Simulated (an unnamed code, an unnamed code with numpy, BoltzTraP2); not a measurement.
# KLiCl2 (invented, CuAu-ordered zincblende type): deformation potentials from strained cells, part 2 of 2

Aim: how do the band edges of KLiCl2 (invented, CuAu-ordered zincblende type) move and split under small strains? The cell was relaxed beforehand at this level; its volume lies 4.4 % under that of the starting entry.

unnamed code; DFT PBEsol, scalar-relativistic, plane waves, PAW.

So far. Step 5 (Strained cell: uniform, -0.5 %): The pressure is 0.27 GPa.

**9. Strained cell: along z, -0.5 %**

The same strain reversed: the difference of the two runs gives the linear term.

The cell differs from the one that the last finished run ended in (c 6.363 → 6.300 Å).

input.yaml reads:

```yaml
crystal:
  lattice:
    - [4.2958992969, 0.0, 0.0]
    - [0.0, 4.2958992969, 0.0]
    - [0.0, 0.0, 6.2998117384]
  atoms:
    - { symbol: Li, position: [0.0, 0.0, 0.0] }
    - { symbol: K, position: [0.5, 0.5, 0.5] }
    - { symbol: Cl, position: [0.0, 0.5, 0.1799763204] }
    - { symbol: Cl, position: [0.5, 0.0, 0.8200236796] }
kpoints:
  mp_grid: { grid: [4, 4, 4] }
hamiltonian:
  xc: pbesol
scf:
  occupations: { method: gaussian, width: 0.01 }
  n_extra_bands: 7
output:
  forces: true
  stress: true
  eigenvalues: true
  eigenstates:
    kpoints:
      - [0.0, 0.0, 0.0]
      - [-0.409578825, -0.409578825, 0.0]
      - [-0.409578825, 0.409578825, 0.0]
  write_potential: true
  volumetric_format: npy
relax:
  adjacent_minimum: "off"
  f_tol: 0.002
  max_steps: 30
```

Launch:

```console
> dft run input.yaml --threads 2 --pin off --max-ram 5120MiB --backend cpu --events-out ev --progress --plain --runs-dir out
```

Numbers of over 12 decimals in the logs are rounded to 6 here.

The log of the run:

```text
[...]
Crystal: 4 atoms, lattice volume = 116.261 Å³
Basis set: ecut = 420 eV, 2253 PW (Γ), exchange–correlation on 60×60×90 points (8 copies of the dense FFT grid, shifted against one another)
Bands: 20, of which v1, the nominal top of the filled ones, is band 13 counted from 1 (12 counted from 0)
Symmetry: 8 space group operations
[...]
k-point 17: bands = [... 9 lower, -1.0797, -0.8219, -0.8219, -0.4981, 6.8741, 6.8923, 6.8923, 9.9415, ... 3 higher]
--- Relaxed structure (2 steps of the walk, 2 accepted, 0 SCFs on fresh bases) ---
  F+E_penalty+E_count = -3847.77504399 eV   max|allowed force component| = 1.269e-3 eV/Å
  atoms:
    - { symbol: Li, position: [0, 0.0, 0.0] }
    - { symbol: K, position: [0.5, 0.5, 0.5] }
    - { symbol: Cl, position: [0, 0.5, 0.179429] }
    - { symbol: Cl, position: [0.5, 0.0, 0.820571] }
[key lines of the parts left out:]
SCF converged after 4 iterations
Free energy (F): -3847.775044 eV
Fermi energy:    2.164066 eV
P = ⅓ Tr σ = 0.0942 GPa (0.942 kbar)
```

The job ended after 3.7 s (2 threads of Arm Neoverse V2, shared host; peak memory 0.34 GiB).

From the run's Fermi level; bands 1 to 13 are filled. Levels at the listed points:

```
     k1       k2  k3  band 11 (eV)  band 12 (eV)  band 13 (eV)  band 14 (eV)  band 15 (eV)  band 16 (eV)
      0        0   0        -2.633        -2.446        -2.446          2.36         3.789         5.459
-0.4096  -0.4096   0        -2.985        -2.869         -2.36          4.24         4.606         4.906
-0.4096   0.4096   0        -2.985        -2.869         -2.36          4.24         4.606         4.906
```

**10. Deformation potentials**

Levels of different cells share no zero. Differences between bands need none; single edges are taken against the potential at the nuclei and a deep semicore band.

This step: DFT PBEsol, scalar-relativistic, plane waves, PAW (unnamed code with numpy post-processing).

Numbers from this step:

```
modulus for uniform scaling (Voigt)     : 17.5 GPa
conduction volume potential             : 1.59 eV, from the deepest semicore band
valence volume potential                : 2.751 eV, from the deepest semicore band
longitudinal constants                  : 23.6, 23.6, 22 GPa, along x, y and z of the run's Cartesian frame, ions relaxed
effective acoustic potentials           : 1.63, 2.75 eV, electrons and holes, as the scattering model takes them: the volume part, with a shear part where a uniaxial potential or b and d were obtained; below cubic symmetry the r.m.s. over the strain directions that were run, each counted once
bulk modulus                            : 17.1 GPa
volume deformation potential of the gap : -1.16 eV, dE_gap/dlnV
pressure coefficient of the gap         : 87 meV/GPa
```

Central differences at +-0.005; hydro per unit volume strain; mean over a degenerate set; potential at the nuclei: smooth potential under a Gaussian of 0.2 Å, mean over atoms; neither reference gives absolute potentials. Deformation, by row:

```
strain        band     point  kx (Å⁻¹)  ky (Å⁻¹)  kz (Å⁻¹)  dE/d(strain), from the electrostatic potential at the nuclei (eV)  the same from the deepest semicore band (eV)  lowest branch less the mean (eV)  highest branch less the mean (eV)
 hydro  conduction         Γ         0         0         0                                                             -0.376                                          1.59                                 -                                  -
 hydro     valence  Γ-M 0.82    -0.599    -0.599         0                                                              0.784                                         2.751                                 -                                  -
    xx  conduction         Γ         0         0         0                                                             -0.198                                         2.307                                 -                                  -
    xx     valence  Γ-M 0.82    -0.599    -0.599         0                                                              1.347                                         3.852                                 -                                  -
    zz  conduction         Γ         0         0         0                                                             -0.734                                         0.146                                 -                                  -
    zz     valence  Γ-M 0.82    -0.599    -0.599         0                                                             -0.334                                         0.546                                 -                                  -
```

One per cent more volume, by uniform scaling, moves the gap of 4.72 eV by -12 meV.

**11. Results**

| Quantity | Value |
| --- | --- |
| modulus for uniform scaling (Voigt) | 17.5 GPa |
| conduction volume potential | 1.59 eV, from the deepest semicore band |
| valence volume potential | 2.751 eV, from the deepest semicore band |
| longitudinal constants | 23.6, 23.6, 22 GPa, along x, y and z of the run's Cartesian frame, ions relaxed |
| effective acoustic potentials | 1.63, 2.75 eV, electrons and holes, as the scattering model takes them: the volume part, with a shear part where a uniaxial potential or b and d were obtained; below cubic symmetry the r.m.s. over the strain directions that were run, each counted once |
| bulk modulus | 17.1 GPa |
| volume deformation potential of the gap | -1.16 eV, dE_gap/dlnV |
| pressure coefficient of the gap | 87 meV/GPa |

What this shows: The gap changes by -1.16 eV per unit of uniform volume strain, and by 87 meV per GPa of hydrostatic pressure. Uniform shrinking of the cell opens the gap. Pressure strains the axes unevenly, so the pressure coefficient follows from the strain along each axis and is not the volume potential over the bulk modulus. Differences between bands need no reference. Shifts of a single edge depend on the reference, and neither one used here is absolute. The structure was built on a prototype and is not known to exist; its stability against other structures was not tested. A valley off the symmetry points is so flat that its masses mean little at room temperature. Below cubic symmetry pressure strains the axes unequally, so the pressure coefficient is built from the potentials along the axes and differs from −a/B.

[Launcher and loader lines and one remark on files are left out of these logs.]

[Logs are printed without paths, hosts, clocks, repeated set-up lines and the standing remarks that a program may print on its own settings, such as how far it seeks lower states.]

[Hosts, paths, dates, database ids (printed as entryN), source tags and the programs' standing remarks are cut or masked in the printed files.]
